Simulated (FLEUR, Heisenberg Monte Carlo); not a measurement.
**MnCl2 monolayer: anisotropy and exchange couplings by force theorems**

Wanted: anisotropy and exchange couplings for MnCl2 monolayer, with the cost of each step.

Program: FLEUR MaX-R8.1. Level of theory: LDA (VWN) with U = 2.4 eV on Mn d; all-electron FLAPW film, Dirac cores, scalar-relativistic bands. Results are calculated unless marked as measured.

This is a report of a sequence of runs, with most program output left out.

## Step 1: The starting structure

The cell holds 3 atoms: 1 Mn and 2 Cl. Cell: a = 3.686 Å, b = 3.686 Å, c = 17.912 Å, α = 90.0°, β = 90.0°, γ = 120.0°. It derives from MnCl2. One layer cut from the bulk crystal, unrelaxed. Vacuum lies along c.

Structure file:

```
Mn Cl
1.0
     3.68600    0.00000    0.00000
    -1.84300    3.19217    0.00000
     0.00000    0.00000   17.91167
Mn Cl
1 2
Direct
  0.00000 0.00000 0.50000
  0.66667 0.33333 0.58128
  0.33333 0.66667 0.41872
```

## Step 2: The magnetic state

The force theorems are single passes in this state's potential, so it has to be converged first. The U counters the self-interaction that shrinks the moments of a localised shell.

No symmetry is used, so that later steps may turn the spins freely; k and −k are joined. FLEUR takes the sheet as a true film: the images along c are dropped, heights are typed in bohr, and the vacuum on both sides is semi-infinite. inpgen writes inp.xml from crystal.txt; cutoffs, mixing, functional, smearing and local orbitals are then set in the file. The k list scf (kpts.xml, not shown) is a Γ-centred 6×6×1 mesh; where the ranks do not divide the number of points, some are split in two of half the weight.

inp.xml reads:

```
<?xml version="1.0" encoding="UTF-8" standalone="no"?>
<fleurInput fleurInputVersion="0.39">
   <comment>
      MnCl2
   </comment>
   <calculationSetup>
      <cutoffs Kmax="4.1" Gmax="12.3" GmaxXC="12.3" numbands="0"/>
      <scfLoop itmax="130" minDistance="0.0001" maxIterBroyd="15" imix="Anderson" alpha="0.03" precondParam="0.0" spinf="2.0" sdNocoIR="T"/>
      <coreElectrons ctail="F" frcor="F" kcrel="0" coretail_lmax="0"/>
      <xcFunctional name="vwn" relativisticCorrections="F"/>
      <magnetism jspins="2" l_noco="F" l_ss="F">
         <qss>0.0 0.0 0.0</qss>
         <mtNocoParams l_mperp="F" l_mtNocoPot="F" l_relaxSQA="F" mag_mixing_scheme="0" mix_RelaxWeightOffD="1.0" l_constrained="F" mix_constr="1.0"/>
         <sourceFreeMag l_sourceFree="F" l_scaleMag="F" mag_scale="1.0"/>
      </magnetism>
      <soc l_soc="F" theta="0.0" phi="0.0" spav="F"/>
      <expertModes spex="0" secvar="F"/>
      <geometryOptimization l_f="F" forcealpha="1.0" forcemix="BFGS" epsdisp="0.00001" epsforce="0.00001"/>
      <ldaU l_linMix="F" mixParam="0.05" spinf="1.0"/>
   </calculationSetup>
   <cell>
      <bzIntegration valenceElectrons="29.0" mode="hist" fermiSmearingEnergy="0.0055124">
         <kPointListSelection listName="scf"/>
         <xi:include xmlns:xi="http://www.w3.org/2001/XInclude" href="kpts.xml"> </xi:include>
      </bzIntegration>
      <xi:include xmlns:xi="http://www.w3.org/2001/XInclude" href="sym.xml"> </xi:include>
      <filmLattice scale="1.0" dVac="9.96" dTilda="12.46">
         <bravaisMatrixFilm>
            <row-1>    6.9655308898504140    -0.0000000915572307</row-1>
            <row-2>   -3.4827653656322992     6.0323267472332702</row-2>
         </bravaisMatrixFilm>
         <vacuumEnergyParameters vacuum="1" spinUp="-.25" spinDown="-.25"/>
         <vacuumEnergyParameters vacuum="2" spinUp="-.25" spinDown="-.25"/>
      </filmLattice>
   </cell>
   <atomSpecies>
      <species name="Manganese 4.501" element="Mn" atomicNumber="25">
         <mtSphere radius="2.8" gridPoints="925" logIncrement="0.013"/>
         <atomicCutoffs lmax="10" lnonsphr="8"/>
         <electronConfig flipSpins="F">
            <coreConfig>(1s1/2) (2s1/2) (2p1/2) (2p3/2)</coreConfig>
            <valenceConfig>(3s1/2) (3p1/2) (3p3/2) (4s1/2) (3d3/2) (3d5/2)</valenceConfig>
            <stateOccupation state="(3d3/2)" spinUp="1.7505" spinDown="0.2495"/>
            <stateOccupation state="(3d5/2)" spinUp="3.0" spinDown="0.0"/>
         </electronConfig>
         <energyParameters s="4" p="4" d="3" f="4"/>
         <ldaU l="2" U="2.4" J="0.0" l_amf="F"/>
         <lo type="SCLO" l="0" n="3" eDeriv="0"/>
         <lo type="SCLO" l="1" n="3" eDeriv="0"/>
      </species>
      <species name="Chlorine (Cl)" element="Cl" atomicNumber="17">
         <mtSphere radius="1.83" gridPoints="605" logIncrement="0.019"/>
         <atomicCutoffs lmax="8" lnonsphr="6"/>
         <electronConfig flipSpins="F">
            <coreConfig>(1s1/2) (2s1/2) (2p1/2) (2p3/2)</coreConfig>
            <valenceConfig>(3s1/2) (3p1/2) (3p3/2)</valenceConfig>
            <stateOccupation state="(3p1/2)" spinUp="0.833333" spinDown="0.833333"/>
            <stateOccupation state="(3p3/2)" spinUp="1.666667" spinDown="1.666667"/>
         </electronConfig>
         <energyParameters s="3" p="3" d="3" f="4"/>
      </species>
   </atomSpecies>
   <atomGroups>
      <atomGroup species="Manganese 4.501">
         <filmPos label="                   1">.0000000000 .0000000000 .0000000000</filmPos>
         <force calculate="T" relaxXYZ="TTT"/>
         <nocoParams  alpha="0.0" beta="0.0"/>
      </atomGroup>
      <atomGroup species="Chlorine (Cl)">
         <filmPos label="                   2">-1.000/3.000 1.000/3.000 2.7511095346</filmPos>
         <force calculate="T" relaxXYZ="TTT"/>
         <nocoParams  alpha="0.0" beta="0.0"/>
      </atomGroup>
      <atomGroup species="Chlorine (Cl)">
         <filmPos label="                   3">1.000/3.000 -1.000/3.000 -2.7511095346</filmPos>
         <force calculate="T" relaxXYZ="TTT"/>
         <nocoParams  alpha="0.0" beta="0.0"/>
      </atomGroup>
   </atomGroups>
   <output dos="F" band="F" slice="F">
      <bandDOS minEnergy="-.5*Htr" maxEnergy="0.5*Htr" sigma="0.015" storeEVData="T"/>
      <plotting iplot="0" polar="F">
         <plot TwoD="T" vec1="  1.0  0.0  0.0" vec2="  0.0  1.0  0.0" vec3="  0.0  0.0  1.0" zero="  0.0  0.0 -0.5" file="plot"/>
      </plotting>
      <moessbauerParams electricFieldGradient="F" isomerShift="F" coreHyperfine="F" valenceHyperfine="F"/>
   </output>
</fleurInput>
```

crystal.txt reads:

```
MnCl2
&input film=T cartesian=F /
3.68600020880  -0.00000004845  0.00000000000
-1.84300006244  3.19216984340  0.00000000000
0.00000000000  0.00000000000  1.00000000000
1.8897261246
1.0 1.0 1.0

3
25 0.00000000000  0.00000000000  0.00000000000 : 4.501
17 0.66666666667  0.33333333333  2.75110953463
17 0.33333333333  0.66666666667  -2.75110953463

&kpt div1=6 div2=6 div3=1 gamma=T /
```

Started as:

```
$ OMP_NUM_THREADS=1 inpgen -f crystal.txt -nosym -noco > inpgen.log  # inp.xml is then edited as shown
$ OMP_NUM_THREADS=1 mpirun -n 2 fleur_MPI > fleur.log
```

It took 2.1 min on 2 MPI ranks of Arm Neoverse V1, shared host; peak memory 0.92 GiB; 4.1 min of CPU time.

Spin moment in the muffin-tin sphere by atom:

```csv
atom,spin moment in the muffin-tin sphere (μB)
Mn1,4.69
Cl2,0.07
Cl3,0.07
```

Read from the output:

```yaml
free_energy: -56519.0161 eV
program_s_band_gap_on_this_mesh_in_a_metal_only_a_level_spacing: 2.877 eV
magnetization: 5 μB
final_state: ferromagnetic
```

After 16 cycles the largest moment stands at 4.69 μB.

## Step 3: Energy against the direction of the moments

Anisotropy is a small difference, so it is taken from sums over occupied states at a frozen potential, where most errors cancel.

One pass with spin–orbit coupling for each direction, from the saved density. Inversion lets half of the mesh serve, which the program's warning doesn't know. The k list mae (kpts.xml, not shown) is a Γ-centred 10×10×1 mesh.

inp.xml: that of step 2 with these lines changed.

```diff
@@ -6,4 +6,4 @@
    <calculationSetup>
-      <cutoffs Kmax="4.1" Gmax="12.3" GmaxXC="12.3" numbands="0"/>
-      <scfLoop itmax="130" minDistance="0.0001" maxIterBroyd="15" imix="Anderson" alpha="0.03" precondParam="0.0" spinf="2.0" sdNocoIR="T"/>
+      <cutoffs Kmax="4.1" Gmax="12.3" GmaxXC="12.3" numbands="101"/>
+      <scfLoop itmax="1" minDistance="0.0001" maxIterBroyd="15" imix="Anderson" alpha="0.03" precondParam="0.0" spinf="2.0" sdNocoIR="T"/>
       <coreElectrons ctail="F" frcor="F" kcrel="0" coretail_lmax="0"/>
@@ -15,3 +15,3 @@
       </magnetism>
-      <soc l_soc="F" theta="0.0" phi="0.0" spav="F"/>
+      <soc l_soc="T" theta="0.0" phi="0.0" spav="F"/>
       <expertModes spex="0" secvar="F"/>
@@ -22,3 +22,3 @@
       <bzIntegration valenceElectrons="29.0" mode="hist" fermiSmearingEnergy="0.0055124">
-         <kPointListSelection listName="scf"/>
+         <kPointListSelection listName="mae"/>
          <xi:include xmlns:xi="http://www.w3.org/2001/XInclude" href="kpts.xml"> </xi:include>
@@ -86,2 +86,5 @@
    </output>
+   <forceTheorem>
+      <MAE theta="0.0 1.5707963 1.5707963 0.5235988 1.0471976" phi="0.0 0.0 1.5707963 0.0 0.0"/>
+   </forceTheorem>
 </fleurInput>
```

Started as:

```
$ OMP_NUM_THREADS=1 mpirun -n 2 fleur_MPI -warn_only > fleur.log
```

Elapsed: 1.8 min, on 2 MPI ranks; peak memory 0.53 GiB; 3.6 min of CPU time.

Anisotropy energies, by row:

```
                      axis      x  y      z  band energy less the first axis' (meV a cell)
                         z      0  0      1                                              0
                         x      1  0      0                                       0.009279
                         y      0  1      0                                       0.009279
30 degrees from z toward x    0.5  0  0.866                                       0.002313
60 degrees from z toward x  0.866  0    0.5                                       0.006939
```

Shape anisotropy is not in these numbers.

## Step 4: Cone spirals

A narrow cone is a small rotation, for which the force theorem holds; spirals of any q fit in this cell.

All spins tilt by 20° and precess with wavevector q. The points are the irreducible ones of a 4×4×1 mesh. The k list spirals (kpts.xml, not shown) is a Γ-centred 8×8×1 mesh.

inp.xml: that of step 3 with these lines changed.

```diff
@@ -6,3 +6,3 @@
    <calculationSetup>
-      <cutoffs Kmax="4.1" Gmax="12.3" GmaxXC="12.3" numbands="101"/>
+      <cutoffs Kmax="4.1" Gmax="12.3" GmaxXC="12.3" numbands="0"/>
       <scfLoop itmax="1" minDistance="0.0001" maxIterBroyd="15" imix="Anderson" alpha="0.03" precondParam="0.0" spinf="2.0" sdNocoIR="T"/>
@@ -10,3 +10,3 @@
       <xcFunctional name="vwn" relativisticCorrections="F"/>
-      <magnetism jspins="2" l_noco="F" l_ss="F">
+      <magnetism jspins="2" l_noco="T" l_ss="T">
          <qss>0.0 0.0 0.0</qss>
@@ -15,3 +15,3 @@
       </magnetism>
-      <soc l_soc="T" theta="0.0" phi="0.0" spav="F"/>
+      <soc l_soc="F" theta="0.0" phi="0.0" spav="F"/>
       <expertModes spex="0" secvar="F"/>
@@ -22,3 +22,3 @@
       <bzIntegration valenceElectrons="29.0" mode="hist" fermiSmearingEnergy="0.0055124">
-         <kPointListSelection listName="mae"/>
+         <kPointListSelection listName="spirals"/>
          <xi:include xmlns:xi="http://www.w3.org/2001/XInclude" href="kpts.xml"> </xi:include>
@@ -66,3 +66,3 @@
          <force calculate="T" relaxXYZ="TTT"/>
-         <nocoParams  alpha="0.0" beta="0.0"/>
+         <nocoParams  alpha="0.0" beta="0.3490659"/>
       </atomGroup>
@@ -71,3 +71,3 @@
          <force calculate="T" relaxXYZ="TTT"/>
-         <nocoParams  alpha="0.0" beta="0.0"/>
+         <nocoParams  alpha="0.0" beta="0.3490659"/>
       </atomGroup>
@@ -76,3 +76,3 @@
          <force calculate="T" relaxXYZ="TTT"/>
-         <nocoParams  alpha="0.0" beta="0.0"/>
+         <nocoParams  alpha="0.0" beta="0.3490659"/>
       </atomGroup>
@@ -87,3 +87,8 @@
    <forceTheorem>
-      <MAE theta="0.0 1.5707963 1.5707963 0.5235988 1.0471976" phi="0.0 0.0 1.5707963 0.0 0.0"/>
+      <spinSpiralDispersion>
+         <q>0.00000000 0.00000000 0.00000000</q>
+         <q>0.00000000 0.25000000 0.00000000</q>
+         <q>0.00000000 0.50000000 0.00000000</q>
+         <q>0.25000000 0.25000000 0.00000000</q>
+      </spinSpiralDispersion>
    </forceTheorem>
```

Run time: 4.9 min. Hardware: 2 MPI ranks; peak memory 0.69 GiB.

Spiral energies, by row:

```csv
q1,q2,q3,band energy less that at q = 0 (meV a cell)
0,0,0,0
0,0.25,0,-0.3293
0,0.5,0,-0.1388
0.25,0.25,0,-0.3619
```

## Step 5: The spin model

Energy differences over sin² of the cone give J(q); symmetry fills the mesh, and a Fourier sum gives the pairs.

J by shell of neighbours. Convention: E = -sum over ordered pairs of J e_i.e_j, unit vectors; induced moments turn with the spiral.

```
from  to  distance (Å)  count  J (meV)
 Mn1  Mn          3.69      6   -0.109
 Mn1  Mn          6.38      6  -0.0393
```

Pairs that symmetry makes alike are averaged. Farther pairs are folded with their periodic images: they enter the temperatures but not the table.

Derived from these couplings:

- distance up to which pairs are told from their periodic images: 7.372 Å
- largest imaginary part left by the Fourier sum: 1.17e-16 meV
- wavevector of the mean-field order: 0.25, 0.25, 0 reciprocal lattice
- energy of the cheapest spiral on the q mesh, over sin² of its cone, a magnetic atom: -3.094 meV
- its wavevector: 0.25, 0.25, 0 reciprocal lattice
- ordering temperature, mean field: 5.073 K

## Step 6: Finite temperature

Classical unit spins on 22×22×1 cells (484 spins), 18 couplings a spin. Heat-bath moves, cooled from random spins, 300 sweeps to settle and 800 measured at each temperature, averaged over 2 runs.

Run time: 5.1 s. Hardware: 2 threads.

```csv
T (K),net moment,heat capacity (k_B a spin)
0.761,0.01,1.05
1.01,0.01,1.04
1.27,0.01,1.21
1.52,0.01,1.28
1.78,0.01,1.28
2.03,0.01,1.44
2.28,0.01,1.86
2.54,0.01,1.90
2.79,0.01,1.38
3.04,0.01,1.19
3.30,0.02,0.88
3.55,0.02,0.84
3.80,0.02,0.65
4.06,0.02,0.69
4.31,0.02,0.58
4.57,0.02,0.57
4.82,0.02,0.47
5.07,0.02,0.52
5.33,0.02,0.49
```

The cooled spins do not end in the run's own pattern, so only the heat capacity marks where order grows. The box does not hold a whole number of periods of the mean-field order.

## Step 7: Summary of results

```
reference state, unstable against spirals       : ferromagnetic
largest sphere moment                           : 4.69 μB
easy direction of those tried                   : not resolved
energy along x less z, force theorem            : 0.00928 meV a primitive cell
J, nearest shell (E = −Σ J e·e, ordered pairs)  : -0.109 meV
ordering temperature, mean field                : 5.07 K
heat-capacity peak in Monte Carlo, interpolated : 2.40 K
```

In words: The lowest directions differ by less than these runs resolve; shape anisotropy is not included. It belongs to the typed state, which is not the lowest. Under a U the frozen occupation matrices make the force theorem rough. At the wavevector of the mean-field order the listed pairs alone give a mean-field temperature of 1.1 K, so folded far pairs weigh much and the q mesh is too coarse for these temperatures. A rotation at q = (0.25, 0.25, 0) lowers the energy, so by its own couplings the state is not the lowest. The couplings rotate rigid moments in a frozen potential; induced moments turn with the spiral and are folded in. Far couplings hang on the mesh, in metals near ones too. Monte Carlo puts the peak at 0.47 of the mean-field temperature; besides fluctuations, rival orders and the fit of the order to the finite box enter that ratio. On cooling the model does not settle into the pattern of the DFT state; its strongest order lies at q = (0.364, 0.318, 0). Isotropic couplings in two dimensions do not order above 0 K (Mermin–Wagner): the mean-field value is only a scale of the couplings, and the Monte Carlo peak marks a crossover of the finite box. The state was typed, and no other order was converged beside it, so it need not be the ground state.

[Logs and program files are shortened in this print: banners, set-up blocks, solver, clock and traceback lines can be left out without a mark of their own.]

[Logs are printed without paths, hosts, clocks, repeated set-up lines and the standing remarks that a program may print on its own settings, such as how far it seeks lower states.]

[Hosts, paths, dates, database ids (printed as entryN), source tags and the programs' standing remarks are cut or masked in the printed files.]

[Where a cell is said to come from a database of computed structures, the database is the Materials Project.]
